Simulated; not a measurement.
# The stack of 1T-HfS2 under 1T-CaF2, shifted by two thirds of the diagonal under a gate, part 2 of 4

Wanted: Fermi level and gate voltage of the stack of 1T-HfS2 under 1T-CaF2, shifted by two thirds of the diagonal as it is charged.

Plane-wave DFT, PBE-D3(BJ), built-in PAW (the session's first sound run).

So far. Step 2 (Relaxing the slab): The lattice constant a goes from 3.610 to 3.607 Å.

## (3) Gated layer, added electrons 0, start network

The slab is cut off from its images along the normal. A charged sheet stands for each gate, the layer takes the opposite charge, and a barrier ahead of the sheet keeps electrons from leaking to it. The uncharged case sets the zero; a dense mesh is needed because few carriers fill a small part of the zone.

The cell differs from the one that the last finished run ended in (c 46.800 → 45.935 Å).

input.yaml reads:

```yaml
crystal:
  lattice:
    - [3.6067429867, 0.0, 0.0]
    - [-1.8033714933, 3.1235310514, 0.0]
    - [0.0, 0.0, 45.9349044979]
  atoms:
    - { symbol: S, position: [0.6666666667, 0.3333333333, 0.4125403156] }
    - { symbol: Hf, position: [0.0, 0.0, 0.4443391602] }
    - { symbol: S, position: [0.3333333333, 0.6666666667, 0.4760754637] }
    - { symbol: F, position: [0.3333333333, 0.6666666667, 0.546118667] }
    - { symbol: Ca, position: [0.6666666667, 0.3333333333, 0.5666535997] }
    - { symbol: F, position: [0.0, 0.0, 0.5874596844] }
  periodic: [true, true, false]
  symmetry: { detect: true }
kpoints:
  mp_grid: { grid: [48, 48, 1] }
  band_path:
    path: [[0, 0, 0], [0.5, 0, 0], [0.33333333, 0.33333333, 0], [0, 0, 0]]
    npoints: 16
hamiltonian:
  xc: pbe
  dispersion: d3bj
scf:
  occupations: { method: fermi_dirac, width: 0.02585 }
  convergence: { dr2_threshold: 1.0e-10 }
output:
  forces: true
  eigenvalues: true
  dos: { projected: true, e_range: [-3, 3], de: 0.01 }
  write_potential: true
  write_density: true
  volumetric_format: npy
  elf: true
external_charges:
  - { charge: 0, barrier: 10, axis: 3, height: 30.485, sigma: 0.25 }
```

On the command line:

```sh
dft run input.yaml --threads 8 --pin off --max-ram 12288MiB --backend cpu --events-out ev --progress --plain --runs-dir out
```

Numbers of over 12 decimals in the logs are rounded to 6 here.

Output:

```text
[...]
Crystal: 6 atoms, lattice volume = 517.492 Å³
Basis set: ecut = 420 eV, 9993 PW (Γ), exchange–correlation on 50×50×640 points (8 copies of the dense FFT grid, shifted against one another)
Bands: 38, of which v1, the nominal top of the filled ones, is band 31 counted from 1 (30 counted from 0)
Symmetry: 6 space group operations
[...]
k-points: 217 of 2304 (time reversal used)
[...]
SCF iter   1: F=—  HF=-20970.641029 eV  |F-HF|=—  |Δ(HF+E_count)|=         —  Δρ=9.26e-4  dr2=1.20e-2  ethr=1.77e-3  ⟨swp⟩=23.0  Hψ=74120  notcnv=0  defer=23
[...]
SCF iter  13: F=-20970.641294 eV  HF=-20970.641294 eV  |F-HF|=2.55e-11  |Δ(HF+E_count)|=  5.82e-11  Δρ=4.74e-8  dr2=2.24e-11  ethr=1.00e-12  ⟨swp⟩=25.7  Hψ=68354  notcnv=0
SCF 1 converged in 13 iterations: F = -20970.641294 eV  dr2 = 2.24e-11
[...]
NSCF: frozen V_eff on 49 k-points
[...]
SCF converged after 13 iterations
Free energy (F): -20970.641294 eV
[...]
Internal energy: -20970.641294 eV  (E = F + TS)
E sigma→0 (E₀):  -20970.641294 eV
Fermi energy:    -5.694892 eV
[...]
--- Forces (eV/Å), atoms and charges each counted from 1 ---
  atom   1  S      0.00000000    -0.00000000    -0.00056543
  atom   2  Hf    -0.00000000     0.00000000    -0.00263299
  atom   3  S      0.00000000     0.00000000     0.00390019
  atom   4  F      0.00000000     0.00000000     0.00145950
  atom   5  Ca     0.00000000    -0.00000000    -0.00131571
  atom   6  F      0.00000000    -0.00000000    -0.00145728
  external charge   1     0.00000000     0.00000000     0.00061961
  max |Σ_I F_I| component, the external charges' with the atoms': 7.89e-6 eV/Å
--- Band table (eV; the first three rows and the last of 217) ---
  k-point 0: bands = [... 27 lower, -8.8909, -7.1771, -6.2721, -6.2721, -4.2157, -4.2157, -3.5159, -1.5821, ... 3 higher]
  k-point 1: bands = [... 27 lower, -8.8882, -7.1640, -6.3104, -6.2869, -4.2094, -4.1975, -3.5063, -1.5718, ... 3 higher]
  k-point 2: bands = [... 27 lower, -8.8800, -7.1271, -6.4197, -6.3295, -4.1963, -4.1450, -3.4769, -1.5420, ... 3 higher]
  k-point 216: bands = [... 27 lower, -9.1294, -8.1942, -8.1235, -8.1131, -3.4338, -2.6685, -2.6455, -0.4852, ... 3 higher]
```

Run time: 88 s. Hardware: 8 threads of Arm Neoverse V2, shared host; peak memory 3.3 GiB.

Numbers from this step:

```yaml
gap_on_the_k_mesh: 1.186 eV
gap_along_the_path: 1.186 eV
smallest_direct_gap_along_the_path: 2.056 eV
gap_the_smaller_of_path_and_mesh: 1.186 eV
potential_beyond_the_upper_barrier_and_gate_less_the_barrier_from_the_fermi_level: 5.636 eV
```

Running mean over a fixed 2.7 Å (it still follows the layers) of the planar mean; beyond a gate it holds the 10 eV model barrier. The electron's electrostatic potential energy less the Fermi level by z:

| z (Å) | electron's electrostatic potential energy less the Fermi level (eV) |
| --- | --- |
| 4 | 5.75 |
| 5 | 5.75 |
| 6 | 5.75 |
| 7 | 5.75 |
| 8 | 5.75 |
| 9 | 5.75 |
| 10 | 5.75 |
| 11 | 5.75 |
| 12 | 5.75 |
| 13 | 5.75 |
| 14 | 5.75 |
| 15 | 5.75 |
| 16 | 5.72 |
| 17 | 5.00 |
| 18 | 1.20 |
| 19 | -3.87 |
| 20 | -7.68 |
| 21 | -7.45 |
| 22 | -2.90 |
| 23 | 1.76 |
| 24 | 2.57 |
| 25 | -1.92 |
| 26 | -5.12 |
| 27 | -2.14 |
| 28 | 2.78 |
| 29 | 5.67 |
| 30 | 8.85 |
| 31 | 12.5 |
| 32 | 15.5 |
| 33 | 15.6 |
| 34 | 15.6 |
| 35 | 15.6 |
| 36 | 15.6 |
| 37 | 15.6 |
| 38 | 15.6 |
| 39 | 15.6 |
| 40 | 15.6 |
| 41 | 15.6 |
| 42 | 15.6 |

The density of states has structure finer than the step of the table below, so its rows give means over 0.2 eV, whole bins alone (the curve runs from -3 to 2.59 eV). Peaks (eV: height): -2.94: 7.93, -2.88: 9.06, -2.74: 9.52, -2.55: 4.45, -1.89: 8.24, -1.65: 5.67, -1.06: 5.53.

Density of states against energy, zero at the Fermi level of the run, which the smearing sets inside the gap; means over each step:

| energy (eV) | density of states (states/eV a cell) |
| --- | --- |
| -2.8 | 5.92 |
| -2.6 | 3.14 |
| -2.4 | 1.63 |
| -2.2 | 1.65 |
| -2.0 | 2.59 |
| -1.8 | 3.96 |
| -1.6 | 2.96 |
| -1.4 | 2.11 |
| -1.2 | 2.34 |
| -1.0 | 1.71 |
| -0.8 | 0.362 |
| -0.6 | 0.187 |
| -0.4 | 0 |
| -0.2 | 0 |
| 0.0 | 0 |
| 0.2 | 0 |
| 0.4 | 0 |
| 0.6 | 0.444 |
| 0.8 | 1.09 |
| 1.0 | 1.19 |
| 1.2 | 1.32 |
| 1.4 | 1.67 |
| 1.6 | 2.11 |
| 1.8 | 1.65 |
| 2.0 | 1.47 |
| 2.2 | 1.50 |
| 2.4 | 1.34 |

Projected DOS per atom over height of the atomic layer and energy from the Fermi level. Layers: S Hf S F Ca F from below.

Values in states/eV, 22 rows by 6 columns, each cell a mean:
```
0.18 0.96 0.18 0.00 0.01 0.00
0.16 1.08 0.16 0.00 0.00 0.00
0.15 1.12 0.15 0.00 0.00 0.00
0.17 1.41 0.17 0.00 0.00 0.00
0.18 1.51 0.18 0.00 0.00 0.00
0.15 0.96 0.15 0.00 0.00 0.00
0.13 0.84 0.13 0.00 0.00 0.00
0.10 0.61 0.10 0.00 0.00 0.00
0.00 0.00 0.00 0.00 0.00 0.00
0.00 0.00 0.00 0.00 0.00 0.00
0.00 0.00 0.00 0.00 0.00 0.00
0.00 0.00 0.00 0.00 0.00 0.00
0.08 0.01 0.08 0.00 0.00 0.00
0.17 0.03 0.17 0.00 0.00 0.00
1.18 0.10 1.15 0.02 0.00 0.00
0.93 0.16 0.92 0.02 0.00 0.00
1.32 0.28 1.30 0.02 0.00 0.00
1.65 0.31 1.67 0.04 0.00 0.00
0.81 0.25 0.81 0.01 0.00 0.00
0.63 0.27 0.64 0.02 0.00 0.00
1.41 0.62 1.27 0.09 0.00 0.01
2.19 1.68 2.09 0.28 0.00 0.06
```
Columns: height of the atomic layer (Å) from 18.9 to 27.0 (not evenly spaced); rows upwards: energy from the Fermi level (eV) from -2.98 to 2.57.

Electronic bands along the path, in eV, zero at the Fermi level of the run, which the smearing sets inside the gap:

| point | band 28 | band 29 | band 30 | band 31 | band 32 | band 33 | band 34 | band 35 |
| --- | --- | --- | --- | --- | --- | --- | --- | --- |
| Γ | -3.20 | -1.48 | -0.58 | -0.58 | 1.48 | 1.48 | 2.18 | 4.11 |
| halfway | -3.01 | -2.96 | -1.48 | -1.15 | 1.04 | 2.78 | 3.08 | 4.41 |
| M | -3.02 | -2.89 | -1.89 | -1.63 | 0.61 | 3.62 | 3.72 | 5.43 |
| halfway | -3.00 | -2.84 | -2.51 | -1.98 | 1.48 | 3.36 | 3.41 | 5.00 |
| K | -3.43 | -2.50 | -2.43 | -2.42 | 2.26 | 3.03 | 3.05 | 5.21 |
| halfway | -3.16 | -2.71 | -2.18 | -1.19 | 1.81 | 2.04 | 3.57 | 4.41 |
| Γ | -3.20 | -1.48 | -0.58 | -0.58 | 1.48 | 1.48 | 2.18 | 4.11 |

Valence density in the ca plane at fractional y = 0.000, with atoms of Hf and F within 0.2 Å of it. It is the smooth field of the valence electrons, not physical close to the nuclei.

Values in e/Å³, 5 rows by 16 columns, each cell a mean:
```
 0  0  0  0  5  9  0  0  0  0  0  4  1  0  0  0
 0  0  0  0  0  0  0  0  0  0  0  0  0  0  0  0
 0  0  0  0  0  0  0  0  0  0  0  0  0  0  0  0
 0  0  0  0  1  1  0  0  0  0  0  0  0  0  0  0
 0  0  0  0  7 14  0  0  0  0  0  6  1  0  0  0
```
Columns run along c (16.0 Å, from fractional 0.34 to 0.69 of the cell), rows up along a (3.6 Å). Atoms in or near the plane, at fractional coordinates: Hf at (0.44, 0.00), F at (0.59, 0.00).

Electrostatic potential energy in the ca plane at fractional y = 0.000, with atoms of Hf and F within 0.2 Å of it. With pseudopotentials it is smooth inside the atoms' cores, unlike the true potential.

Ten even steps from '0' (-44 eV) to '9' (9 eV), each cell a mean:
```
88888888876400003677888888877750027888888899
88888888877531125677888888777776578888888899
88888888777665556777888888777777788888888899
88888888777777777777788888776667778888888899
88888888776777777667788888776666778888888899
88888888777766667777888888776667788888888899
88888888877653346777888888777777788888888899
88888888876510004677888888877763258888888899
88888888876300002677888888877740017888888899
```
Columns run along c (16.0 Å, from fractional 0.34 to 0.69 of the cell; values clipped at the 3rd and 97th percentile), rows up along a (3.6 Å). Atoms in or near the plane, at fractional coordinates: Hf at (0.44, 0.00), F at (0.59, 0.00).

ELF in the ca plane at fractional y = 0.000, with atoms of Hf and F within 0.2 Å of it. It is the smooth field of the valence electrons, not physical close to the nuclei.

Ten even steps from '0' (0.00) to '9' (0.83), each cell a mean:
```
00000000010289994010000000001598898410000000
00000001233247752233100000000158986310000000
00000124677521124787520001200002442100000000
00000247899852247998740013310110000000000000
00000257999863258999840014310110000000000000
00000136888731136898630012210000111000000000
00000013565324432565310001100025764200000000
00000000121269983121100000000379997410000000
00000000000399995000000000001697698520000000
```
Columns run along c (16.0 Å, from fractional 0.34 to 0.69 of the cell), rows up along a (3.6 Å). Atoms in or near the plane, at fractional coordinates: Hf at (0.44, 0.00), F at (0.59, 0.00).

The gap, the smaller of path and mesh, is 1.186 eV.

## (4) Gated layer, added electrons 3×10¹³ per cm²

input.yaml: that of step 3 with these lines changed.

```diff
@@ -14,2 +14,3 @@
   symmetry: { detect: true }
+total_charge: -0.033797
 kpoints:
@@ -28,3 +29,2 @@
   eigenvalues: true
-  dos: { projected: true, e_range: [-3, 3], de: 0.01 }
   write_potential: true
@@ -32,4 +32,4 @@
   volumetric_format: npy
-  elf: true
 external_charges:
   - { charge: 0, barrier: 10, axis: 3, height: 30.485, sigma: 0.25 }
+  - { charge: 0.033797, axis: 3, height: 31.985, sigma: 0.5 }
```

Output:

```text
[...]
Crystal: 6 atoms, lattice volume = 517.492 Å³
Basis set: ecut = 420 eV, 9993 PW (Γ), exchange–correlation on 50×50×640 points (8 copies of the dense FFT grid, shifted against one another)
Bands: 38, of which v1, the nominal top of the filled ones, is band 31 counted from 1 (30 counted from 0)
Symmetry: 6 space group operations
[...]
k-points: 217 of 2304 (time reversal used)
[...]
SCF iter   1: F=—  HF=-20973.343554 eV  |F-HF|=—  |Δ(HF+E_count)|=         —  Δρ=3.80e-2  dr2=8.69e0  ethr=3.10e-3  ⟨swp⟩=25.4  Hψ=82389  notcnv=0
[...]
SCF iter  13: F=-20970.749361 eV  HF=-20970.749361 eV  |F-HF|=5.57e-10  |Δ(HF+E_count)|=   4.50e-9  Δρ=1.14e-7  dr2=4.47e-11  ethr=1.00e-12  ⟨swp⟩=29.1  Hψ=84929  notcnv=0
SCF 1 converged in 13 iterations: F = -20970.749361 eV  dr2 = 4.47e-11
[...]
SCF converged after 13 iterations
Free energy (F): -20970.749361 eV
[...]
Internal energy: -20970.747807 eV  (E = F + TS)
E sigma→0 (E₀):  -20970.748584 eV
Entropy (-TS):   -0.001554 eV (-0.259 meV/atom)
Fermi energy:    -3.157986 eV
[...]
--- Forces (eV/Å), atoms and charges each counted from 1 ---
  atom   1  S      0.00000000    -0.00000000     0.01577013
  atom   2  Hf    -0.00000000    -0.00000000    -0.10970259
  atom   3  S      0.00000000     0.00000000     0.08777303
  atom   4  F      0.00000000     0.00000000     0.26368335
  atom   5  Ca    -0.00000000    -0.00000000    -0.50801913
  atom   6  F      0.00000000    -0.00000000     0.25872423
  external charge   1     0.00000000     0.00000000     0.00095012
  external charge   2     0.00000000     0.00000000    -0.00917236
  max |Σ_I F_I| component, the external charges' with the atoms': 6.78e-6 eV/Å
--- Band table (eV; the first three rows and the last of 217) ---
  k-point 0: bands = [... 27 lower, -6.9816, -5.3257, -4.3709, -4.3709, -2.2956, -2.2956, -1.6371, -1.1586, ... 3 higher]
  k-point 1: bands = [... 27 lower, -6.9788, -5.3121, -4.4091, -4.3856, -2.2896, -2.2776, -1.6280, -1.1502, ... 3 higher]
  k-point 2: bands = [... 27 lower, -6.9707, -5.2734, -4.5182, -4.4279, -2.2771, -2.2254, -1.5999, -1.1251, ... 3 higher]
  k-point 216: bands = [... 27 lower, -7.8214, -6.2991, -6.2722, -6.2281, -1.5172, -0.7611, -0.7412, 0.7303, ... 3 higher]
```

Run time: 94 s. Hardware: 8 threads; peak memory 3.2 GiB; 12 min of CPU time.

This step gave:

| Item | Value |
| --- | --- |
| energy at zero smearing | -20970.7486 eV |
| potential beyond the upper barrier and gate, less the barrier, from the Fermi level | 1.172 eV |

Electronic bands along the path, in eV, zero at the Fermi level:

| point | band 28 | band 29 | band 30 | band 31 | band 32 | band 33 | band 34 | band 35 |
| --- | --- | --- | --- | --- | --- | --- | --- | --- |
| Γ | -3.82 | -2.17 | -1.21 | -1.21 | 0.86 | 0.86 | 1.52 | 2.00 |
| halfway | -3.67 | -3.59 | -2.12 | -1.81 | 0.41 | 2.16 | 2.42 | 2.93 |
| M | -3.65 | -3.58 | -2.55 | -2.27 | -0.03 | 3.00 | 3.11 | 3.66 |
| halfway | -3.66 | -3.48 | -3.16 | -2.64 | 0.84 | 2.75 | 2.79 | 3.84 |
| K | -4.66 | -3.14 | -3.11 | -3.07 | 1.64 | 2.40 | 2.42 | 3.89 |
| halfway | -3.98 | -3.35 | -2.81 | -1.84 | 1.18 | 1.40 | 2.93 | 3.17 |
| Γ | -3.82 | -2.17 | -1.21 | -1.21 | 0.86 | 0.86 | 1.52 | 2.00 |

Force by atom:

| atom | x (eV/Å) | y (eV/Å) | z (eV/Å) | size |
| --- | --- | --- | --- | --- |
| S1 | 0.000 | 0.000 | 0.016 | 0.016 |
| Hf2 | 0.000 | 0.000 | -0.110 | 0.110 |
| S3 | 0.000 | 0.000 | 0.088 | 0.088 |
| F4 | 0.000 | 0.000 | 0.264 | 0.264 |
| Ca5 | 0.000 | 0.000 | -0.508 | 0.508 |
| F6 | 0.000 | 0.000 | 0.259 | 0.259 |

Against the uncharged case this takes +4.46 V.

## (5) Gated layer, added electrons -3×10¹³ per cm²

input.yaml: that of step 4 with these lines changed.

```diff
@@ -14,3 +14,3 @@
   symmetry: { detect: true }
-total_charge: -0.033797
+total_charge: 0.033797
 kpoints:
@@ -34,2 +34,2 @@
   - { charge: 0, barrier: 10, axis: 3, height: 30.485, sigma: 0.25 }
-  - { charge: 0.033797, axis: 3, height: 31.985, sigma: 0.5 }
+  - { charge: -0.033797, axis: 3, height: 31.985, sigma: 0.5 }
```

Output:

```text
[...]
Crystal: 6 atoms, lattice volume = 517.492 Å³
Basis set: ecut = 420 eV, 9993 PW (Γ), exchange–correlation on 50×50×640 points (8 copies of the dense FFT grid, shifted against one another)
Bands: 38, of which v1, the nominal top of the filled ones, is band 31 counted from 1 (30 counted from 0)
Symmetry: 6 space group operations
[...]
k-points: 217 of 2304 (time reversal used)
[...]
--- Band table (eV; the first three rows and the last of 217) ---
  k-point 0: bands = [... 27 lower, -9.7517, -9.0195, -8.1954, -8.1954, -6.1322, -6.1322, -5.4104, -2.8397, ... 3 higher]
  k-point 1: bands = [... 27 lower, -9.7529, -9.0078, -8.2336, -8.2102, -6.1260, -6.1141, -5.4007, -2.8241, ... 3 higher]
  k-point 2: bands = [... 27 lower, -9.7565, -8.9744, -8.3424, -8.2527, -6.1127, -6.0617, -5.3709, -2.7807, ... 3 higher]
  k-point 216: bands = [... 27 lower, -10.0370, -9.8651, -9.7619, -9.7061, -5.3461, -4.5786, -4.5509, -2.2658, ... 3 higher]
[key lines of the parts left out:]
SCF converged after 25 iterations
Free energy (F): -20970.367207 eV
Fermi energy:    -8.303726 eV
```

Wall time 2.2 min (8 threads); peak memory 3.3 GiB; 17 min of CPU time.

Electronic bands along the path, in eV, zero at the Fermi level:

| point | band 28 | band 29 | band 30 | band 31 | band 32 | band 33 | band 34 | band 35 |
| --- | --- | --- | --- | --- | --- | --- | --- | --- |
| Γ | -1.45 | -0.72 | 0.11 | 0.11 | 2.17 | 2.17 | 2.89 | 5.46 |
| halfway | -1.59 | -1.30 | -0.80 | -0.42 | 1.74 | 3.47 | 3.79 | 5.18 |
| M | -1.59 | -1.35 | -1.12 | -0.94 | 1.31 | 4.31 | 4.42 | 6.35 |
| halfway | -1.74 | -1.55 | -1.36 | -1.21 | 2.18 | 4.06 | 4.11 | 5.73 |
| K | -1.73 | -1.56 | -1.46 | -1.40 | 2.96 | 3.73 | 3.75 | 6.04 |
| halfway | -1.64 | -1.49 | -1.27 | -0.46 | 2.51 | 2.74 | 4.28 | 5.14 |
| Γ | -1.45 | -0.72 | 0.11 | 0.11 | 2.17 | 2.17 | 2.89 | 5.46 |

Against the uncharged case this takes -4.54 V.

## (6) Gated layer, added electrons 8×10¹³ per cm²

input.yaml: that of step 5 with these lines changed.

```diff
@@ -14,3 +14,3 @@
   symmetry: { detect: true }
-total_charge: 0.033797
+total_charge: -0.090126
 kpoints:
@@ -34,2 +34,2 @@
   - { charge: 0, barrier: 10, axis: 3, height: 30.485, sigma: 0.25 }
-  - { charge: -0.033797, axis: 3, height: 31.985, sigma: 0.5 }
+  - { charge: 0.090126, axis: 3, height: 31.985, sigma: 0.5 }
```

Output:

```text
[...]
Crystal: 6 atoms, lattice volume = 517.492 Å³
Basis set: ecut = 420 eV, 9993 PW (Γ), exchange–correlation on 50×50×640 points (8 copies of the dense FFT grid, shifted against one another)
Bands: 38, of which v1, the nominal top of the filled ones, is band 31 counted from 1 (30 counted from 0)
Symmetry: 6 space group operations
[...]
k-points: 217 of 2304 (time reversal used)
[...]
--- Band table (eV; the first three rows and the last of 217) ---
  k-point 0: bands = [... 27 lower, -4.5822, -2.9759, -1.9792, -1.9792, -0.7816, 0.1137, 0.1137, 0.7585, ... 3 higher]
  k-point 1: bands = [... 27 lower, -4.5794, -2.9618, -2.0174, -1.9938, -0.7745, 0.1195, 0.1316, 0.7673, ... 3 higher]
  k-point 2: bands = [... 27 lower, -4.5713, -2.9218, -2.1262, -2.0358, -0.7532, 0.1314, 0.1834, 0.7948, ... 3 higher]
  k-point 216: bands = [... 27 lower, -5.4102, -3.9671, -3.8610, -3.8404, 0.8883, 1.6243, 1.6519, 2.0051, ... 3 higher]
[key lines of the parts left out:]
SCF converged after 18 iterations
Free energy (F): -20970.667276 eV
Fermi energy:    -0.727457 eV
```

Elapsed: 1.8 min, on 8 threads; peak memory 3.2 GiB.

Against the uncharged case this takes +9.31 V.

## (7) Gated layer, added electrons -8×10¹³ per cm²

input.yaml: that of step 6 with these lines changed.

```diff
@@ -14,3 +14,3 @@
   symmetry: { detect: true }
-total_charge: -0.090126
+total_charge: 0.090126
 kpoints:
@@ -34,2 +34,2 @@
   - { charge: 0, barrier: 10, axis: 3, height: 30.485, sigma: 0.25 }
-  - { charge: 0.090126, axis: 3, height: 31.985, sigma: 0.5 }
+  - { charge: -0.090126, axis: 3, height: 31.985, sigma: 0.5 }
```

Output:

```text
[...]
Crystal: 6 atoms, lattice volume = 517.492 Å³
Basis set: ecut = 420 eV, 9993 PW (Γ), exchange–correlation on 50×50×640 points (8 copies of the dense FFT grid, shifted against one another)
Bands: 38, of which v1, the nominal top of the filled ones, is band 31 counted from 1 (30 counted from 0)
Symmetry: 6 space group operations
[...]
k-points: 217 of 2304 (time reversal used)
[...]
k-point 0: bands = [... 27 lower, -11.3337, -11.2426, -10.8450, -10.8450, -8.7766, -8.7766, -8.0395, -5.3929, ... 3 higher]
  k-point 1: bands = [... 27 lower, -11.3347, -11.2402, -10.8830, -10.8597, -8.7704, -8.7585, -8.0297, -5.3788, ... 3 higher]
  k-point 2: bands = [... 27 lower, -11.3377, -11.2330, -10.9913, -10.9020, -8.7571, -8.7062, -7.9997, -5.3563, ... 3 higher]
  k-point 216: bands = [... 27 lower, -12.2381, -11.5559, -11.4214, -11.2056, -7.9874, -7.2190, -7.1869, -4.8841, ... 3 higher]
[key lines of the parts left out:]
SCF converged after 28 iterations
Free energy (F): -20969.642315 eV
Fermi energy:    -11.023684 eV
```

Wall time 2.3 min (8 threads); peak memory 3.2 GiB; 18 min of CPU time.

The electronic bands at the labelled points (eV, zero at the Fermi level):

| point | band 28 | band 29 | band 30 | band 31 | band 32 | band 33 | band 34 | band 35 |
| --- | --- | --- | --- | --- | --- | --- | --- | --- |
| Γ | -0.31 | -0.22 | 0.18 | 0.18 | 2.25 | 2.25 | 2.98 | 5.63 |
| halfway | -0.57 | -0.42 | -0.33 | -0.09 | 1.82 | 3.55 | 3.88 | 5.29 |
| M | -0.87 | -0.52 | -0.43 | -0.14 | 1.40 | 4.39 | 4.50 | 6.45 |
| halfway | -1.08 | -0.54 | -0.42 | -0.15 | 2.26 | 4.14 | 4.19 | 5.82 |
| K | -1.21 | -0.53 | -0.40 | -0.18 | 3.04 | 3.80 | 3.84 | 6.14 |
| halfway | -0.58 | -0.46 | -0.36 | -0.08 | 2.59 | 2.83 | 4.36 | 5.23 |
| Γ | -0.31 | -0.22 | 0.18 | 0.18 | 2.25 | 2.25 | 2.98 | 5.63 |

Against the uncharged case this takes -9.92 V.

(Continued in part 3 of 4.)

[Logs are printed without paths, hosts, clocks, repeated set-up lines and the standing remarks that a program may print on its own settings, such as how far it seeks lower states.]

[Hosts, paths, dates, database ids (printed as entryN), source tags and the programs' standing remarks are cut or masked in the printed files.]

[Maps of the electrostatic potential energy from the program leave out the sawtooth potential of an applied field or a dipole correction, so their vacuum need not be flat; planar profiles and work functions include it.]

[The density of states shown here was stored with 400 of the rows of the run's finer table, so its peaks can read low, often by over a quarter, or be missed, and its means over a window can be off by a tenth or more.]
